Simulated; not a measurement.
# Calculated records

```cif
data_bacupt
_symmetry_space_group_name_H-M 'P-6m2'
_symmetry_Int_Tables_number 187
_cell_length_a 4.3968
_cell_length_b 4.3968
_cell_length_c 4.5259
_cell_angle_alpha 90.000
_cell_angle_beta 90.000
_cell_angle_gamma 120.000
_cell_volume 75.77
loop_
_atom_site_label
_atom_site_type_symbol
_atom_site_symmetry_multiplicity
_atom_site_Wyckoff_symbol
_atom_site_fract_x
_atom_site_fract_y
_atom_site_fract_z
_atom_site_occupancy
Ba1 Ba 1 a 0.00000 0.00000 0.00000 1
Cu1 Cu 1 d 0.33333 0.66667 0.50000 1
Pt1 Pt 1 f 0.66667 0.33333 0.50000 1
_calc_subject 'BaCuPt in the AlB2 type: phonon-mediated transition temperature'
_calc_method 'DFT PBE, scalar-relativistic, plane waves, PAW; PAW set soft_1'
_calc_program 'unnamed code'
_calc_settings_of_one_run 'cutoff 420 eV, 6×6×6 k-mesh, Methfessel-Paxton occupations, smearing width 0.2 eV, 18×18×12 scattering mesh, 3×3×2 q-mesh, PAW set soft 1'
_calc_cost '8 runs, 29 min in all on 4 threads of Arm Neoverse V1, shared host (the runs of this entry)'
_calc_notes 'The structure was built from a prototype and need not be the compound’s stable phase. The program’s warnings: eigensolver not converged. No spin–orbit coupling, which matters for Pt. The structure is a hand-built model. By the run’s own test λ is not converged in the fine mesh: it moves by 8 % between the two finest. The run’s transport test calls it not converged in the mesh; ρ(300 K) moves by 8 % in the component that moves most. These meshes are coarse. The compound is a prototype filled by a generator; whether it can be made, and whether it orders so, was not tested. μ* is a typed number, phonons are harmonic, and spin fluctuations are left out; with λ this near or under μ*(1 + 0.62 λ), the formulas give Tc only to its order of magnitude, or none.'
_calc_meshes 'q 3×3×2, k 6×6×6, scattering 18×18×12'
_calc_coupling_constant_lambda '0.161'
_calc_log_mean_phonon_energy_omega_log '10.2 meV'
```

[Logs are printed without paths, hosts, clocks, repeated set-up lines and the standing remarks that a program may print on its own settings, such as how far it seeks lower states.]

[Hosts, paths, dates, database ids (printed as entryN), source tags and the programs' standing remarks are cut or masked in the printed files.]
